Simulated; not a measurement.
# PtSe2 on HfS2: bands of a van der Waals stack, part 2 of 2

Wanted: the spectral function of PtSe2 on HfS2 in each sheet's zone.

DFT, PBEsol, plane-wave PAW, default files, scalar-relativistic (the session's first sound run).

So far, gap on the path (eV): step 3 (effective bands) 0.765.

## (4) Unfolding onto the lower sheet

The input, input.yaml:

```yaml
crystal:
  lattice:
    - [3.68183209, 0.0, 0.0]
    - [-1.840916045, 3.1885601224, 0.0]
    - [0.0, 0.0, 22.5398062442]
  atoms:
    - { symbol: Se, position: [0.6666666667, 0.3333333333, 0.6940263231] }
    - { symbol: Pt, position: [0.0, 0.0, 0.6363075047] }
    - { symbol: Se, position: [0.3333333333, 0.6666666667, 0.5788114553] }
    - { symbol: S, position: [0.3333333333, 0.6666666667, 0.4328342935] }
    - { symbol: Hf, position: [0.0, 0.0, 0.3709857127] }
    - { symbol: S, position: [0.6666666667, 0.3333333333, 0.3088498637] }
kpoints:
  mp_grid: { grid: [12, 12, 1] }
scf:
  occupations: { method: fermi_dirac, width: 0.02 }
  n_extra_bands: 8
hamiltonian:
  xc: pbesol
  pseudopotentials: { kind: paw }
output:
  forces: true
  write_potential: true
  volumetric_format: []
  eigenstates:
    kpoints:
      - [0.33333333, 0.33333333, 0.0]
      - [0.31666667, 0.31666667, 0.0]
      - [0.3, 0.3, 0.0]
      - [0.28333333, 0.28333333, 0.0]
      - [0.26666667, 0.26666667, 0.0]
      - [0.25, 0.25, 0.0]
      # [... 40 more points ...]
      - [0.36666667, 0.26666667, 0.0]
      - [0.35, 0.3, 0.0]
    e_range: [-6.0, 4.0]
    unfold:
      supercell_matrix: [[1, 0, 0], [0, 1, 0], [0, 0, 1]]
      layers: { axis: 3, edges: [0.01, 0.50727, 0.99] }
efield:
  axis: 3
  dipole_correction: true
```

Command:

```
> dft run input.yaml --threads 8 --pin off --max-ram 14336MiB --backend cpu --events-out ev --progress --plain --runs-dir out
```

Run time: 11 s. Hardware: 8 threads of Arm Neoverse V2, shared host; peak memory 1.1 GiB.

A(k,E), total over k along the path and E. Zero: valence-band maximum.

Values in eV⁻¹, 12 rows by 16 columns, each cell a mean:
```
0.75 1.96 1.88 0.98 1.22 2.90 2.07 2.76 2.53 2.50 1.70 2.07 2.46 2.18 1.02 0.66
3.36 2.31 2.55 4.03 4.05 2.66 1.05 1.64 2.16 0.68 1.28 0.72 0.27 0.80 2.92 3.45
0.56 1.10 1.14 0.65 0.60 0.91 2.05 1.56 1.58 2.24 1.33 0.86 0.73 1.22 0.60 0.49
0.13 0.15 0.20 0.35 0.53 0.50 0.49 0.49 0.53 0.42 0.41 0.65 0.76 0.23 0.13 0.13
0.20 0.59 1.31 1.74 3.31 3.67 4.04 3.80 3.59 2.73 0.94 0.21 0.15 0.15 0.17 0.19
2.13 1.21 1.24 2.68 1.73 2.38 3.16 2.91 1.96 2.27 2.58 1.48 0.68 1.04 1.90 2.24
0.95 2.17 2.72 1.43 1.87 2.78 2.11 2.52 2.12 1.95 3.25 3.80 3.32 2.62 1.42 0.84
4.64 3.96 2.84 2.55 2.42 0.86 0.49 0.54 1.91 1.70 1.68 3.17 5.05 4.39 4.00 4.59
2.24 2.46 2.91 2.24 1.56 2.23 2.89 2.65 1.95 2.90 3.63 3.99 3.55 4.16 3.42 2.30
3.48 3.39 2.30 3.38 4.10 3.30 2.61 2.86 3.58 2.82 2.20 1.97 1.87 2.33 3.63 3.55
3.32 3.12 4.01 3.03 1.80 1.47 1.30 1.38 1.65 2.65 2.41 1.92 2.55 2.48 2.33 3.17
2.42 2.71 2.30 2.73 2.43 1.34 1.02 1.08 2.00 2.70 3.10 3.17 2.06 2.34 2.78 2.49
```
Columns: k along the path (Å⁻¹) from 0 to 2.69; rows upwards: E (eV) from -5.29 to 2.82.

A(k,E), top over k along the path and E. Zero: valence-band maximum.

Ten even steps from '0' (0.05 eV⁻¹) to '9' (4.60 eV⁻¹), each cell a mean:
```
000000000244244433233445410000
002321013230003111111343464200
332123342310000200013100014443
543223543100000132220000001345
001211000000000012100000000000
000000000000000000000000000000
000000000000000000000000000000
000001233455455542000000000000
000232248777777787420000000000
123201451111111114643100000111
741014411101210011243321124567
123334100022222100133422353221
001241000132123200013354411000
113421113300000232112568421111
666433331000000012333478988766
321000000013432100013532332233
100000002676567644443100032111
654211366200000241111110114556
235677631000000013113344444432
001222100000000001332144444200
014444321000000002345532211320
775444677532223577654322334467
```
Columns: k along the path (Å⁻¹) from 0 to 2.69; rows upwards: E (eV) from -5.29 to 2.82.

A(k,E), bottom over k along the path and E. Zero: valence-band maximum.

Ten even steps from '_' (0.04 eV⁻¹) to '@' (3.84 eV⁻¹), each cell a mean:
```
..::====::..______--==..__..--==::--==..______________......
....::::--==--::..__::======::..==::____________________....
==========++++##**--........::==..____________________--====
________....::--==##@@%%**####==::....______________--::____
____________________..--++--::::--==--....______..==..______
____________________________________::--========--__________
____________________________________________________________
________________....__________....__________________________
____________________..::::::..______..______________________
____________..______::##@@%%--..____________________________
________..::::----++##==..--##**++--::..__....____..________
____..::::::::..==**++......++++++++++==--::::::::..________
__..----::....==::==..::::::..--....--++**####**++--::::..__
%%**--....::==::--..__________..--______....::--==**==++##%%
##%%%%##**==::==::______________::::__......::::::--++##%%##
....::==**++==::..______________..++####%%%%######%%%%--....
____::++++++++++++++**##%%##**++========------==--::::==..__
::====::..::::::--++++------++++------==============----==::
@@##++====##%%%%**::..______..::++**==::......____..--==##@@
**==--==++--....::--==------====::::----..____________..--**
..::--::..____________......__________::==..________..==--..
________________________________________..==--::--====..____
```
Columns: k along the path (Å⁻¹) from 0 to 2.69; rows upwards: E (eV) from -5.29 to 2.82.

Peaks of A(k,E) at the labelled points: for each region the eleven nearest the zero at most, each over 6 % of that point's highest, and the highest may be left out; weight and spread sum the levels within three half widths or 0.3 eV, so near peaks share levels. Peaks of the spectral function, the first 40 of 73 rows:

```tsv
point	weight on	E (eV)	A (1/eV)	weight near the peak	rms spread of levels (eV)
K	total	-5.25	6.389	2	0.011
K	total	-4.37	4.047	2	0.148
K	total	-4.07	7.104	3	0.127
K	total	-3.77	5.848	3	0.146
K	total	-2.75	4.485	2	0.107
K	total	-2.31	7.746	4	0.112
K	total	-1.09	4.652	2	0.064
K	total	-1.03	4.646	2	0.064
K	total	1.69	6.534	3	0.137
K	total	1.97	3.945	3	0.137
K	top	-5.25	6.27	1.993	0.011
K	top	-3.73	4.521	1.713	0.052
K	top	-2.77	3.818	1.838	0.106
K	top	-2.55	3.643	2.199	0.154
K	top	-1.11	4.415	1.903	0.064
K	top	1.69	5.948	1.932	0.021
K	bottom	-4.37	3.733	1.988	0.148
K	bottom	-4.07	5.959	2.097	0.094
K	bottom	-2.31	6.47	2.798	0.084
K	bottom	1.99	3.251	1.043	0.056
Γ	total	-4.55	3.368	1	0
Γ	total	-3.39	7.205	4	0.137
Γ	total	-3.13	7.156	4	0.137
Γ	total	-1.77	3.451	1	0
Γ	total	-1.25	3.606	1	0
Γ	total	-0.65	7.14	3	0.124
Γ	total	-0.39	4.877	5	0.237
Γ	total	-0.13	7.077	3	0.126
Γ	total	1.39	6.473	2	0
Γ	total	2.31	3.417	1	0
Γ	top	-4.55	0.473	0.103	0
Γ	top	-3.11	6.383	2.001	0.005
Γ	top	-1.77	1.477	0.411	0
Γ	top	-1.25	2.88	0.86	0
Γ	top	-0.39	3.052	2.686	0.123
Γ	top	-0.13	6.613	2.665	0.117
Γ	bottom	-4.55	2.894	0.897	0
Γ	bottom	-3.39	6.406	1.999	0.002
Γ	bottom	-1.77	1.975	0.589	0
Γ	bottom	-1.23	0.728	0.14	0
```

From the valence-band maximum. Planar mean, electrostatic potential against z:

```tsv
z (Å)	planar mean, electrostatic potential (eV)
0.0	5.71
0.5	5.78
1.0	5.84
1.5	5.86
2.0	5.86
2.5	5.86
3.0	5.86
3.5	5.86
4.0	5.86
4.5	5.85
5.0	5.78
5.5	5.48
6.0	3.91
6.5	-1.89
7.0	-5.49
7.5	-6.70
8.0	-8.96
8.5	-9.83
9.0	-7.44
9.5	-6.37
10.0	-4.16
10.5	1.72
11.0	4.77
11.5	4.97
12.0	3.43
12.5	-1.27
13.0	-3.17
13.5	-5.97
14.0	-11.3
14.5	-12.5
15.0	-8.16
15.5	-3.73
16.0	-2.20
16.5	1.78
17.0	4.74
17.5	5.37
18.0	5.52
18.5	5.55
19.0	5.56
19.5	5.57
20.0	5.57
20.5	5.57
21.0	5.57
21.5	5.58
22.0	5.64
```

Regions along c: top from 11.4 to 22.3 Å, bottom from 0.2 to 11.4 Å.

States with weight above 0.08 nearest the zero at K of the zone, within the window kept, -5.6 to 2.8 eV (levels that the program groups as degenerate share a row):

```tsv
E (eV)	weight, total	weight, top	weight, bottom
-2.76	1.00	1.00	0.00
-2.55	1.00	0.84	0.16
-2.44	1.00	0.20	0.80
-2.31	1.00	0.00	1.00
-2.26	1.00	0.16	0.84
-1.12	1.00	1.00	0.00
-0.99	1.00	0.90	0.10
1.68	1.00	0.97	0.03
1.72	1.00	0.95	0.05
1.99	1.00	0.00	1.00
```

States with weight above 0.08 nearest the zero at Γ of the zone, within the window kept, -5.6 to 2.8 eV (levels that the program groups as degenerate share a row):

```tsv
E (eV)	weight, total	weight, top	weight, bottom
-4.54	1.00	0.10	0.90
-3.39	2.00	0.00	2.00
-3.11	2.00	2.00	0.00
-1.77	1.00	0.41	0.59
-1.24	1.00	0.86	0.14
-0.65	2.00	0.02	1.98
-0.39	1.00	0.69	0.31
-0.12	2.00	1.98	0.02
1.39	2.00	0.00	2.00
2.32	1.00	0.02	0.98
```

States with weight above 0.08 nearest the zero at M of the zone, within the window kept, -5.6 to 2.8 eV (levels that the program groups as degenerate share a row):

```tsv
E (eV)	weight, total	weight, top	weight, bottom
-2.52	1.00	1.00	0.00
-2.49	1.00	0.86	0.14
-2.19	1.00	0.73	0.27
-2.04	1.00	0.98	0.02
-1.96	1.00	0.61	0.39
-1.74	1.00	0.02	0.98
-1.31	1.00	0.60	0.40
0.80	1.00	0.03	0.97
2.44	1.00	0.96	0.04
2.70	1.00	0.99	0.01
```

The largest force component on a free atom is 0.086 eV/Å. The relaxation held a dispersion term that this run leaves out, so the two needn't agree; the term doesn't enter the levels.

## (5) With spin–orbit coupling

This step: DFT, PBEsol, plane-wave PAW, default files, with spin-orbit coupling.

Spin–orbit coupling splits and shifts levels of heavy atoms, so the bands are solved again with spinors.

input.yaml, the sections that differ from step 4:

```yaml
kpoints:
  mp_grid: { grid: [12, 12, 1] }
  band_path:
    path:
      - [0.3333333333333, 0.3333333333333, 0.0]
      - [0.0, 0.0, 0.0]
      - [0.5, 0.0, 0.0]
      - [0.3333333333333, 0.3333333333333, 0.0]
    npoints: 20
scf:
  occupations: { method: fermi_dirac, width: 0.02 }
  n_extra_bands: 16
hamiltonian:
  xc: pbesol
  pseudopotentials: { kind: paw_fr }
output:
  forces: true
  write_potential: true
  volumetric_format: []
  fatbands: true
magnetization:
  noncollinear: true
  spin_orbit: true
# crystal, efield: as in step 4
```

Run time: 1.7 min. Hardware: 8 threads; peak memory 4.1 GiB; 14 min of CPU time.

This step gave:

```yaml
free_energy: -40658.2975 eV
fermi_energy: 2.705 eV
gap_on_the_k_mesh: 0.7127 eV
gap_on_the_path: 0.6864 eV
least_direct_gap_on_the_path: 1.140 eV
valence_top_on_path: 0.0263 eV
ionisation_potential_upper_face: 5.468 eV
upper_vacuum_level_less_the_lowest_empty_level_kohn_sham_affinity: 4.781 eV
ionisation_potential_lower_face: 5.778 eV
```

Electronic bands along the path, in eV, zero at the valence-band maximum; v1 is the highest filled band, c1 the lowest empty one:

```tsv
point	v4	v3	v2	v1	c1	c2	c3	c4
K	-1.28	-1.11	-1.11	-1.02	1.58	1.60	1.63	1.63
halfway	-0.91	-0.71	-0.15	-0.07	1.50	1.52	1.67	1.67
Γ	-0.30	-0.30	-0.02	-0.02	1.28	1.28	1.32	1.32
halfway	-0.59	-0.51	-0.20	-0.18	0.99	1.00	1.31	1.33
M	-1.80	-1.80	-1.36	-1.36	0.71	0.71	2.35	2.35
halfway	-1.42	-1.32	-1.13	-1.06	1.43	1.44	1.76	1.77
K	-1.28	-1.11	-1.11	-1.02	1.58	1.60	1.63	1.63
```

Of the projections kept (upper, lower, not projected), the largest for each band there; the rest of the weight can lie on other orbitals:

```tsv
point	v4	v3	v2	v1	c1	c2	c3	c4
K	upper 0.99	upper 0.98	upper 0.87	upper 0.92	upper 0.93	upper 0.94	upper 0.92	upper 0.92
Γ	upper 0.87	upper 0.87	upper 0.98	upper 0.98	lower 0.97	lower 0.97	lower 0.97	lower 0.97
M	lower 0.79	lower 0.79	upper 0.59	upper 0.59	lower 0.95	lower 0.95	upper 0.95	upper 0.95
K	upper 0.99	upper 0.98	upper 0.87	upper 0.92	upper 0.93	upper 0.94	upper 0.92	upper 0.92
```

The two runs compared:

```tsv
quantity	this run	base run	difference
ionisation potential, upper face (eV)	5.4679	5.5664	-0.0985
upper vacuum level less the lowest empty level (Kohn–Sham affinity) (eV)	4.7812	4.8009	-0.0197
gap on the path (eV)	0.6864	0.76550	-0.0791
gap on the k-mesh (eV)	0.71273	0.79455	-0.0818
```

One result that differs is the gap on the path, 0.686 eV against 0.765 eV.

## (6) What came out

```
least gap of the main run, on its meshes and path            : 0.77 eV
ionisation potential, upper and lower face                   : 5.57 and 5.86 eV
strongest listed peak within 13 eV of the zero, at 1486.7 eV : 12.4 eV binding, mostly Hf 4f
strongest listed peak within 13 eV of the zero, at 21.2 eV   : 2.4 eV binding, mostly Pt 5d
Pt 5d centre of the filled part                              : -3.74 eV (8.7 states an atom)
```

**Reading.** PtSe2 on HfS2 has a gap of 0.77 eV without spin–orbit coupling and 0.69 eV with it. At 21.2 eV the valence spectrum has its highest listed peaks within 10.4 eV at 0.3 eV (Se 4p), 1.2 eV (Se 4p), 2.4 eV (Pt 5d), 3.9 eV (mixed, Se 4p leading) and 5.2 eV (Se 4p). At 1486.7 eV the valence spectrum has its highest listed peaks within 13 eV at 2.4 eV (Pt 5d), 3.9 eV (Pt 5d), 5.2 eV (Pt 5d) and 12.4 eV (Hf 4f). The shell named is the one with most of the intensity, cross sections included, not always the one with most states there. In the main run, from 1486.7 eV towards hard X-rays the Se 4s share grows by 10 points, as its cross section falls more slowly with photon energy than those of the shells it gains on. With unfolded onto the lower sheet's zone, the ionisation potential stays within 0.02 eV. With spin-orbit coupling on, the ionisation potential moves from 5.57 to 5.47 eV. Where the k-mesh misses a band edge that the path finds, ionisation potential and affinity are moved to the path's edges (steps: unfold, unfolding onto the lower sheet and soc). Semilocal functionals put filled localised shells such as Hf 4f too near the top of the filled states. Semilocal Kohn–Sham gaps are too small. Each sheet is strained by 1.13 % to share the cell, which shifts its band edges from those of the free sheet.

[Logs are printed without paths, hosts, clocks, repeated set-up lines and the standing remarks that a program may print on its own settings, such as how far it seeks lower states.]

[Hosts, paths, dates, database ids (printed as entryN), source tags and the programs' standing remarks are cut or masked in the printed files.]

[Maps of the electrostatic potential energy from the program leave out the sawtooth potential of an applied field or a dipole correction, so their vacuum need not be flat; work functions include it.]
